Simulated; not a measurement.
## Residual resistivity of an alloy: Au(111) with 4 layers of random Au-Mo, 2x2

Wanted: resistance against the alloy's length, first Au(111) with 4 layers of random Au-Mo, 2x2.

Program: an electronic-structure code. Level of theory: plane-wave DFT, PBE, PAW files; ballistic transport by layer matching (Landauer), zero bias; PAW set soft_1. Results are calculated unless marked as measured.

### Step 1. Set-up

The cell holds 40 atoms: 28 Au and 12 Mo. Its edges and angles: a = 5.768 Å, b = 5.768 Å, c = 23.605 Å, α = 93.5°, β = 86.5°, γ = 120.0°. It derives from Au. Regions: lead, 24 atoms (24 Au); scattering region, 16 atoms (12 Mo and 4 Au). The structure is stacked along c, and the current runs across the ab planes.

### Step 2. With 4 alloy layers

In 4 layers a share of 0.75 of the sites is given to Mo at random. The layers about the cell's end stay perfect and serve as the lead. Disorder leaves little or no symmetry, which makes such runs dear. Energies from -0.05 to 0.05 eV in steps of 0.05 eV are too few for the program's thermal sum, so it prints no conductance; for a metal the transmission near the Fermi level serves, at a fraction of the cost.

File input.yaml:

```yaml
crystal:
  lattice:
    - [5.7675164607, 0.0, 0.0]
    - [-2.8837582304, 4.9948157718, 0.0]
    - [1.4418791152, -0.8324692953, 23.5457873532]
  atoms:
    - { symbol: Au, position: [0.9916666667, 0.0083333333, 0.05] }
    - { symbol: Au, position: [0.9916666667, 0.5083333333, 0.05] }
    - { symbol: Au, position: [0.4916666667, 0.0083333333, 0.05] }
    - { symbol: Au, position: [0.4916666667, 0.5083333333, 0.05] }
    - { symbol: Au, position: [0.1416666667, 0.3583333333, 0.15] }
    - { symbol: Au, position: [0.1416666667, 0.8583333333, 0.15] }
    - { symbol: Au, position: [0.6416666667, 0.3583333333, 0.15] }
    - { symbol: Au, position: [0.6416666667, 0.8583333333, 0.15] }
    - { symbol: Au, position: [0.2916666667, 0.2083333333, 0.25] }
    - { symbol: Au, position: [0.2916666667, 0.7083333333, 0.25] }
    - { symbol: Au, position: [0.7916666667, 0.2083333333, 0.25] }
    - { symbol: Au, position: [0.7916666667, 0.7083333333, 0.25] }
    - { symbol: Mo, position: [0.9416666667, 0.0583333333, 0.35] }
    - { symbol: Au, position: [0.9416666667, 0.5583333333, 0.35] }
    - { symbol: Mo, position: [0.4416666667, 0.0583333333, 0.35] }
    - { symbol: Mo, position: [0.4416666667, 0.5583333333, 0.35] }
    - { symbol: Mo, position: [0.0916666667, 0.4083333333, 0.45] }
    - { symbol: Au, position: [0.0916666667, 0.9083333333, 0.45] }
    - { symbol: Mo, position: [0.5916666667, 0.4083333333, 0.45] }
    - { symbol: Mo, position: [0.5916666667, 0.9083333333, 0.45] }
    - { symbol: Mo, position: [0.2416666667, 0.2583333333, 0.55] }
    - { symbol: Mo, position: [0.2416666667, 0.7583333333, 0.55] }
    - { symbol: Au, position: [0.7416666667, 0.2583333333, 0.55] }
    - { symbol: Mo, position: [0.7416666667, 0.7583333333, 0.55] }
    - { symbol: Mo, position: [0.8916666667, 0.1083333333, 0.65] }
    - { symbol: Mo, position: [0.8916666667, 0.6083333333, 0.65] }
    - { symbol: Au, position: [0.3916666667, 0.1083333333, 0.65] }
    - { symbol: Mo, position: [0.3916666667, 0.6083333333, 0.65] }
    - { symbol: Au, position: [0.0416666667, 0.4583333333, 0.75] }
    - { symbol: Au, position: [0.0416666667, 0.9583333333, 0.75] }
    - { symbol: Au, position: [0.5416666667, 0.4583333333, 0.75] }
    - { symbol: Au, position: [0.5416666667, 0.9583333333, 0.75] }
    - { symbol: Au, position: [0.1916666667, 0.3083333333, 0.85] }
    - { symbol: Au, position: [0.1916666667, 0.8083333333, 0.85] }
    - { symbol: Au, position: [0.6916666667, 0.3083333333, 0.85] }
    - { symbol: Au, position: [0.6916666667, 0.8083333333, 0.85] }
    - { symbol: Au, position: [0.8416666667, 0.1583333333, 0.95] }
    - { symbol: Au, position: [0.8416666667, 0.6583333333, 0.95] }
    - { symbol: Au, position: [0.3416666667, 0.1583333333, 0.95] }
    - { symbol: Au, position: [0.3416666667, 0.6583333333, 0.95] }
kpoints:
  mp_grid: { grid: [5, 5, 1] }
hamiltonian:
  xc: pbe
  pseudopotentials: { kind: paw, paw: { folder: soft_1 } }
scf:
  occupations: { method: fermi_dirac, width: 0.1 }
output:
  transmission:
    leads: [[0, 4]]
    kmesh: [10, 10]
    e_range: [-0.05, 0.05]
    de: 0.05
  write_potential: true
  write_density: true
  volumetric_format: npy
```

Started as:

```sh
$ dft run input.yaml --threads 4 --pin off --max-ram 15360MiB --backend cpu --events-out ev --progress --plain --runs-dir out
```

Numbers of over 12 decimals in the logs are rounded to 6 here.

The program printed:

```text
Engine: dft, aarch64-unknown-linux-gnu
Pseudopotentials: kind: paw
Pseudopotential: Au, paw, valence charge 19, recommended cutoff 420 eV (normal), soft_1/Au.paw
Pseudopotential: Mo, paw, valence charge 14, recommended cutoff 420 eV (normal), soft_1/Mo.paw
Functional definition: PBE
  parameter kappa = 0.804
  parameter beta = 0.066725
  exchange = pbe_x(kappa = kappa, mu = beta*pi^2/3)
  correlation = pbe_c(beta = beta)
Crystal: 40 atoms, lattice volume = 678.300 Å³
Basis set: ecut = 420 eV, 13321 PW (Γ)
Bands: 420, of which v1, the nominal top of the filled ones, is band 350 counted from 1 (349 counted from 0)
Symmetry: 2 space group operations
Space group: C2 (ITA 5), of the structure as read, at distance tolerance 8.8e-5 Å
k-points: 9 of 25 (time reversal used)
Non-local potential: Au, projectors of the file, l = 0: 3, l = 1: 2, l = 2: 2, l = 3: 1
Non-local potential: Mo, projectors of the file, l = 0: 3, l = 1: 2, l = 2: 2, l = 3: 1
PAW form: soft (Blöchl's): semilocal exchange-correlation on the pseudo side does not see the compensation charge
PAW one-centre angular grid: Au, 590 points (default); XC on 64 Gauss nodes
PAW one-centre angular grid: Mo, 590 points (default); XC on 64 Gauss nodes
Initial density: superposition of atomic densities (chi_scale 0.1, normalization cell, long waves of neutral atoms (reshape's long-wave potential 12.65 eV rms, cloud 2.90 Å wide))
Initial wavefunctions: pseudopotential atomic-orbital guess
Functional: x = pbe(κ = 0.804, μ = 0.219515), c = pbe(β = 0.066725)
SCF iter   1: F=—  HF=-427769.563500 eV  |F-HF|=—  |Δ(HF+E_count)|=         —  Δρ=1.86e-1  dr2=4.56e3  ethr=3.10e-3  ⟨swp⟩=4.6  Hψ=10927  notcnv=0  defer=164
preconditioner: auto → Kerker (q_TF=auto, 2.743 Å⁻¹)  [metal: Δε(μ)=0.003 eV  Ē_g=6.532 eV  σ=0.100 eV  W_gap=0.01  n_scr=250 (ndim 8)  ℏωp=27.8 eV  f_vac=0.000  D(μ)=60.38/eV (n_scr^D=766)]
SCF iter   2: F=—  HF=-427729.123759 eV  |F-HF|=—  |Δ(HF+E_count)|=    4.04e1  Δρ=9.79e-2  dr2=1.77e3  ethr=3.10e-3  ⟨swp⟩=2.2  Hψ=7521  notcnv=0  defer=245
SCF iter   3: F=—  HF=-427706.645648 eV  |F-HF|=—  |Δ(HF+E_count)|=    2.25e1  Δρ=3.23e-2  dr2=3.39e2  ethr=3.10e-3  ⟨swp⟩=2.2  Hψ=6303  notcnv=0  defer=256
SCF iter   4: F=—  HF=-427701.873330 eV  |F-HF|=—  |Δ(HF+E_count)|=    4.77e0  Δρ=1.58e-2  dr2=8.09e1  ethr=3.10e-3  ⟨swp⟩=2.7  Hψ=5576  notcnv=0  defer=272
SCF iter   5: F=—  HF=-427700.755901 eV  |F-HF|=—  |Δ(HF+E_count)|=    1.12e0  Δρ=5.22e-3  dr2=2.13e0  ethr=3.10e-3  ⟨swp⟩=2.7  Hψ=4345  notcnv=0  defer=260
SCF iter   6: F=—  HF=-427700.686632 eV  |F-HF|=—  |Δ(HF+E_count)|=   6.93e-2  Δρ=1.72e-3  dr2=5.36e-1  ethr=3.05e-4  ⟨swp⟩=1.8  Hψ=4002  notcnv=0  defer=254
SCF iter   7: F=—  HF=-427700.674144 eV  |F-HF|=—  |Δ(HF+E_count)|=   1.25e-2  Δρ=4.33e-4  dr2=1.13e-2  ethr=7.66e-5  ⟨swp⟩=1.0  Hψ=3525  notcnv=0  defer=254
SCF iter   8: F=—  HF=-427700.673539 eV  |F-HF|=—  |Δ(HF+E_count)|=   6.05e-4  Δρ=1.50e-4  dr2=2.06e-3  ethr=1.62e-6  ⟨swp⟩=1.1  Hψ=3526  notcnv=0  defer=254
SCF iter   9: F=—  HF=-427700.673475 eV  |F-HF|=—  |Δ(HF+E_count)|=   6.39e-5  Δρ=4.60e-5  dr2=2.00e-4  ethr=2.94e-7  ⟨swp⟩=1.0  Hψ=3525  notcnv=0  defer=254
SCF iter  10: F=—  HF=-427700.673447 eV  |F-HF|=—  |Δ(HF+E_count)|=   2.79e-5  Δρ=1.24e-5  dr2=1.49e-5  ethr=2.86e-8  ⟨swp⟩=1.1  Hψ=3526  notcnv=0  defer=254
SCF iter  11: F=—  HF=-427700.673822 eV  |F-HF|=—  |Δ(HF+E_count)|=   3.74e-4  Δρ=4.94e-6  dr2=3.27e-6  ethr=2.12e-9  ⟨swp⟩=1.0  Hψ=3780  notcnv=0  defer=254
SCF iter  12: F=-427700.673821 eV  HF=-427700.673821 eV  |F-HF|=6.76e-8  |Δ(HF+E_count)|=   8.34e-8  Δρ=1.36e-6  dr2=7.46e-8  ethr=1.43e-11  ⟨swp⟩=9.0  Hψ=14336  notcnv=0
SCF 1 converged in 12 iterations: F = -427700.673821 eV  dr2 = 7.46e-8
  greatest PAW one-centre occupation: 1.000 electrons in one spin orbital (limit 2), on the Au atom at site 22 (counted from 0), in its partial waves of l = 0
transmission: 183 of 1768 steps passed
transmission: 360 of 1768 steps passed
[...]
transmission: 1768 of 1768 steps passed
SCF converged after 12 iterations
Free energy (F): -427700.673821 eV
Harris-Foulkes:  -427700.673821 eV  (|F-HF|=6.76e-8)
Internal energy: -427699.847410 eV  (E = F + TS)
E sigma→0 (E₀):  -427700.260615 eV
Entropy (-TS):   -0.826412 eV (-20.660 meV/atom)
Fermi energy:    20.238870 eV
--- Per-component energies (eV) ---
  E_band       = -6837.388865
  E_kinetic    = 21208.042568
  E_local      = -74537.683522  (includes V_loc(G=0)·N_el)
  E_nonlocal   = 4512.115091
  E_hartree    = 32458.530422
  E_xc         = -8138.319972
  E_vxc        = -9952.063347  (∫ρ·V_xc dr)
  E_paw        = -311011.928983  (= ΣΔE_a)
  E_vpaw       = -12984.888994  (= ΣTr[D̂ρ^β])
  E_aug_tail   = 0.048070  (compensation charges beyond the density's cutoff)
  E_ewald      = -92190.651082
  E_smearing   = -0.826412  (= −TS)
  E_closure    = 0.000000  (closes the sum)
  Σ components = -427700.673821   (vs F -427700.673821, Δ=0.00e0)
--- Band table (eV; the first three rows and the last of 9) ---
  k-point 0: bands = [... 346 lower, 20.4367, 20.5998, 20.6404, 20.7424, 20.8279, 20.8865, 21.0033, 21.0191, ... 66 higher]
  k-point 1: bands = [... 346 lower, 20.1155, 20.1922, 20.2407, 20.3351, 20.3937, 20.4516, 20.4937, 20.6012, ... 66 higher]
  k-point 2: bands = [... 346 lower, 19.9740, 20.0150, 20.0410, 20.1050, 20.1589, 20.2752, 20.3131, 20.3764, ... 66 higher]
  k-point 8: bands = [... 346 lower, 20.0045, 20.0291, 20.0409, 20.0708, 20.1605, 20.2734, 20.3123, 20.4056, ... 66 higher]
--- Transmission ---
  basis      : 253 plane waves across, 34 finite elements along
  points     : 52, standing for a mesh of 10 x 10
  energies   : 3 from -0.050000 to 0.050000 eV about the Fermi level, 0.050000 eV apart; the leads are filled to 0.000000 eV, and channels, transmission and decay are at 0.000000 eV
  crystal 0  : Au4, at the sites [0, 4], period 2.3546 Å, over 14.13 Å; its Hamiltonian steps by up to 20.9 meV
    offset         : up to 0.0000 Å between an atom of the period and one for which it stands
    channels       : 3.210000e0 a spin
    conductance    : none, the energies end too early or step too widely for 300 K: set another output.transmission.e_range or a lower de, or, where they end at an eighth of basis.ecutwfc, a higher one
  junction   : crystal 0 to crystal 0, 0.70 to 21.89 Å
    transmission   : 1.248997e0 a spin
    conductance    : none, the energies end too early or step too widely for 300 K: set another output.transmission.e_range or a lower de, or, where they end at an eighth of basis.ecutwfc, a higher one
```

Elapsed: 11 min, on 4 threads of Arm Neoverse V1, shared host; peak memory 5.6 GiB.

This step gave:

```
free energy                                    : -427700.6738 eV
energy at zero smearing                        : -427700.2606 eV
Fermi energy                                   : 20.24 eV
cell area                                      : 28.81 Å²
transmission per spin nearest the Fermi level  : 1.249
open channels per spin nearest the Fermi level : 3.21
step of the lead's potential                   : 20.9 meV
```

Per spin. Table of transmission, zone mean by energy, zero at the Fermi level:

```csv
energy (eV),"transmission, zone mean"
-0.0500,1.18
0.0000,1.25
0.0500,1.25
```

Per spin. The open channels, zone mean, lead stays at 3.21 for energy from -0.05 to 0.05 eV.

Transmission over k1 and k2. At 0.0000 eV from the Fermi level.

Ten even steps from '_' (0.52) to '@' (1.91):
```
__##..==::--==**@@@@
--..++--%%##==__**@@
--==--==**##==++__**
**::%%**@@@@========
**--####@@%%@@####--
**========@@@@**%%::
--**__++==##**==--==
--@@**__==##%%--++..
__@@@@**==--::==..##
%%__----******----__
```
Columns: k1 (b1) from -0.5 to 0.4; rows upwards: k2 (b2) from -0.5 to 0.4.

Open channels over k1 and k2. At 0.0000 eV from the Fermi level.

Values, 10 rows by 10 columns:
```
3.00 4.00 3.00 3.00 3.00 4.00 3.00 3.00 3.00 3.00
3.00 3.00 4.00 3.00 3.00 4.00 3.00 3.00 3.00 3.00
3.00 3.00 3.00 4.00 3.00 4.00 3.00 3.00 3.00 3.00
3.00 3.00 3.00 3.00 3.00 3.00 3.00 3.00 3.00 3.00
4.00 4.00 4.00 4.00 3.00 3.00 3.00 4.00 4.00 4.00
3.00 3.00 3.00 3.00 3.00 3.00 3.00 3.00 3.00 3.00
3.00 3.00 3.00 3.00 3.00 4.00 3.00 4.00 3.00 3.00
3.00 3.00 3.00 3.00 3.00 4.00 3.00 3.00 4.00 3.00
3.00 3.00 3.00 3.00 3.00 4.00 3.00 3.00 3.00 4.00
4.00 3.00 3.00 3.00 3.00 4.00 3.00 3.00 3.00 3.00
```
Columns: k1 (b1) from -0.5 to 0.4; rows upwards: k2 (b2) from -0.5 to 0.4.

Over the solved energies the transmission per spin lies between 1.18 and 1.25, out of 3.21 channels of the lead on average (up to 3.21).

### Step 3. With 8 alloy layers

In 8 layers a share of 0.75 of the sites is given to Mo at random. A fresh draw is used; the growth of the resistance with length is what counts.

System of this step: Au(111) with 8 layers of random Au-Mo, 2x2. The cell holds 56 atoms: 32 Au and 24 Mo. Its edges and angles: a = 5.768 Å, b = 5.768 Å, c = 33.006 Å, α = 87.5°, β = 92.5°, γ = 120.0°. It derives from Au. Regions: lead, 24 atoms (24 Au); scattering region, 32 atoms (8 Au and 24 Mo). The structure is stacked along c, and the current runs across the ab planes.

File input.yaml:

```yaml
crystal:
  lattice:
    - [5.7675164607, 0.0, 0.0]
    - [-2.8837582304, 4.9948157718, 0.0]
    - [-1.4418791152, 0.8324692953, 32.9641022945]
  atoms:
    - { symbol: Au, position: [0.005952381, 0.994047619, 0.0357142857] }
    - { symbol: Au, position: [0.005952381, 0.494047619, 0.0357142857] }
    - { symbol: Au, position: [0.505952381, 0.994047619, 0.0357142857] }
    - { symbol: Au, position: [0.505952381, 0.494047619, 0.0357142857] }
    - { symbol: Au, position: [0.1845238095, 0.3154761905, 0.1071428571] }
    - { symbol: Au, position: [0.1845238095, 0.8154761905, 0.1071428571] }
    - { symbol: Au, position: [0.6845238095, 0.3154761905, 0.1071428571] }
    - { symbol: Au, position: [0.6845238095, 0.8154761905, 0.1071428571] }
    - { symbol: Au, position: [0.3630952381, 0.1369047619, 0.1785714286] }
    - { symbol: Au, position: [0.3630952381, 0.6369047619, 0.1785714286] }
    - { symbol: Au, position: [0.8630952381, 0.1369047619, 0.1785714286] }
    - { symbol: Au, position: [0.8630952381, 0.6369047619, 0.1785714286] }
    - { symbol: Au, position: [0.0416666667, 0.9583333333, 0.25] }
    - { symbol: Mo, position: [0.0416666667, 0.4583333333, 0.25] }
    - { symbol: Mo, position: [0.5416666667, 0.9583333333, 0.25] }
    - { symbol: Mo, position: [0.5416666667, 0.4583333333, 0.25] }
    - { symbol: Mo, position: [0.2202380952, 0.2797619048, 0.3214285714] }
    - { symbol: Mo, position: [0.2202380952, 0.7797619048, 0.3214285714] }
    - { symbol: Mo, position: [0.7202380952, 0.2797619048, 0.3214285714] }
    - { symbol: Au, position: [0.7202380952, 0.7797619048, 0.3214285714] }
    - { symbol: Mo, position: [0.3988095238, 0.1011904762, 0.3928571429] }
    - { symbol: Mo, position: [0.3988095238, 0.6011904762, 0.3928571429] }
    - { symbol: Mo, position: [0.8988095238, 0.1011904762, 0.3928571429] }
    - { symbol: Au, position: [0.8988095238, 0.6011904762, 0.3928571429] }
    - { symbol: Mo, position: [0.0773809524, 0.9226190476, 0.4642857143] }
    - { symbol: Mo, position: [0.0773809524, 0.4226190476, 0.4642857143] }
    - { symbol: Au, position: [0.5773809524, 0.9226190476, 0.4642857143] }
    - { symbol: Mo, position: [0.5773809524, 0.4226190476, 0.4642857143] }
    - { symbol: Mo, position: [0.255952381, 0.244047619, 0.5357142857] }
    - { symbol: Mo, position: [0.255952381, 0.744047619, 0.5357142857] }
    - { symbol: Mo, position: [0.755952381, 0.244047619, 0.5357142857] }
    - { symbol: Mo, position: [0.755952381, 0.744047619, 0.5357142857] }
    - { symbol: Au, position: [0.4345238095, 0.0654761905, 0.6071428571] }
    - { symbol: Mo, position: [0.4345238095, 0.5654761905, 0.6071428571] }
    - { symbol: Au, position: [0.9345238095, 0.0654761905, 0.6071428571] }
    - { symbol: Mo, position: [0.9345238095, 0.5654761905, 0.6071428571] }
    - { symbol: Mo, position: [0.1130952381, 0.8869047619, 0.6785714286] }
    - { symbol: Mo, position: [0.1130952381, 0.3869047619, 0.6785714286] }
    - { symbol: Mo, position: [0.6130952381, 0.8869047619, 0.6785714286] }
    - { symbol: Mo, position: [0.6130952381, 0.3869047619, 0.6785714286] }
    - { symbol: Mo, position: [0.2916666667, 0.2083333333, 0.75] }
    - { symbol: Mo, position: [0.2916666667, 0.7083333333, 0.75] }
    - { symbol: Au, position: [0.7916666667, 0.2083333333, 0.75] }
    - { symbol: Au, position: [0.7916666667, 0.7083333333, 0.75] }
    - { symbol: Au, position: [0.4702380952, 0.0297619048, 0.8214285714] }
    - { symbol: Au, position: [0.4702380952, 0.5297619048, 0.8214285714] }
    - { symbol: Au, position: [0.9702380952, 0.0297619048, 0.8214285714] }
    - { symbol: Au, position: [0.9702380952, 0.5297619048, 0.8214285714] }
    - { symbol: Au, position: [0.1488095238, 0.8511904762, 0.8928571429] }
    - { symbol: Au, position: [0.1488095238, 0.3511904762, 0.8928571429] }
    - { symbol: Au, position: [0.6488095238, 0.8511904762, 0.8928571429] }
    - { symbol: Au, position: [0.6488095238, 0.3511904762, 0.8928571429] }
    - { symbol: Au, position: [0.3273809524, 0.1726190476, 0.9642857143] }
    - { symbol: Au, position: [0.3273809524, 0.6726190476, 0.9642857143] }
    - { symbol: Au, position: [0.8273809524, 0.1726190476, 0.9642857143] }
    - { symbol: Au, position: [0.8273809524, 0.6726190476, 0.9642857143] }
kpoints:
  mp_grid: { grid: [5, 5, 1] }
hamiltonian:
  xc: pbe
  pseudopotentials: { kind: paw, paw: { folder: soft_1 } }
scf:
  occupations: { method: fermi_dirac, width: 0.1 }
output:
  transmission:
    leads: [[0, 4]]
    kmesh: [10, 10]
    e_range: [-0.05, 0.05]
    de: 0.05
  write_potential: true
  write_density: true
  volumetric_format: npy
```

The program printed:

```text
[...]
Crystal: 56 atoms, lattice volume = 949.619 Å³
Basis set: ecut = 420 eV, 18659 PW (Γ)
Bands: 567, of which v1, the nominal top of the filled ones, is band 472 counted from 1 (471 counted from 0)
Symmetry: 1 space group operations
[...]
k-points: 13 of 25 (time reversal used)
[...]
SCF iter   1: F=—  HF=-539881.683037 eV  |F-HF|=—  |Δ(HF+E_count)|=         —  Δρ=2.10e-1  dr2=1.36e4  ethr=3.10e-3  ⟨swp⟩=4.3  Hψ=20954  notcnv=0  defer=161
[...]
SCF iter  14: F=-539773.469777 eV  HF=-539773.469777 eV  |F-HF|=1.26e-8  |Δ(HF+E_count)|=   6.05e-9  Δρ=2.87e-7  dr2=1.30e-8  ethr=1.06e-11  ⟨swp⟩=8.5  Hψ=21045  notcnv=0
SCF 1 converged in 14 iterations: F = -539773.469777 eV  dr2 = 1.30e-8
[...]
transmission: 278 of 2756 steps passed
transmission: 552 of 2756 steps passed
[...]
transmission: 2756 of 2756 steps passed
SCF converged after 14 iterations
Free energy (F): -539773.469777 eV
[...]
Internal energy: -539772.143214 eV  (E = F + TS)
E sigma→0 (E₀):  -539772.806496 eV
Entropy (-TS):   -1.326564 eV (-23.689 meV/atom)
Fermi energy:    20.017326 eV
[...]
--- Band table (eV; the first three rows and the last of 13) ---
  k-point 0: bands = [... 468 lower, 20.3232, 20.3518, 20.4363, 20.4436, 20.4855, 20.5087, 20.5306, 20.5854, ... 91 higher]
  k-point 1: bands = [... 468 lower, 19.9611, 19.9785, 20.0280, 20.0819, 20.1245, 20.1567, 20.2272, 20.2648, ... 91 higher]
  k-point 2: bands = [... 468 lower, 19.7734, 19.8081, 19.8626, 19.9001, 19.9350, 19.9723, 20.0323, 20.0858, ... 91 higher]
  k-point 12: bands = [... 468 lower, 19.8115, 19.8638, 19.9374, 19.9673, 20.0067, 20.0539, 20.1343, 20.1935, ... 91 higher]
--- Transmission ---
  basis      : 253 plane waves across, 53 finite elements along
  points     : 52, standing for a mesh of 10 x 10
[...]
channels       : 3.210000e0 a spin
[...]
junction   : crystal 0 to crystal 0, 0.70 to 31.31 Å
    transmission   : 9.738899e-1 a spin
[...]
```

Elapsed: 21 min, on 4 threads; peak memory 10 GiB; 79 min of CPU time.

Numbers from this step:

* free energy: -539773.4698 eV
* energy at zero smearing: -539772.8065 eV
* Fermi energy: 20.02 eV
* transmission per spin nearest the Fermi level: 0.9739
* step of the lead's potential: 6.5 meV

Per spin. Table of transmission, zone mean by energy, zero at the Fermi level:

```csv
energy (eV),"transmission, zone mean"
-0.0500,0.994
0.0000,0.974
0.0500,1.00
```

Over the solved energies the transmission per spin lies between 0.974 and 1.00, out of 3.21 channels of the lead on average (up to 3.21).

[end of part 1 of 2]

[Logs are printed without paths, hosts, clocks, repeated set-up lines and the standing remarks that a program may print on its own settings, such as how far it seeks lower states.]

[Hosts, paths, dates, database ids (printed as entryN), source tags and the programs' standing remarks are cut or masked in the printed files.]
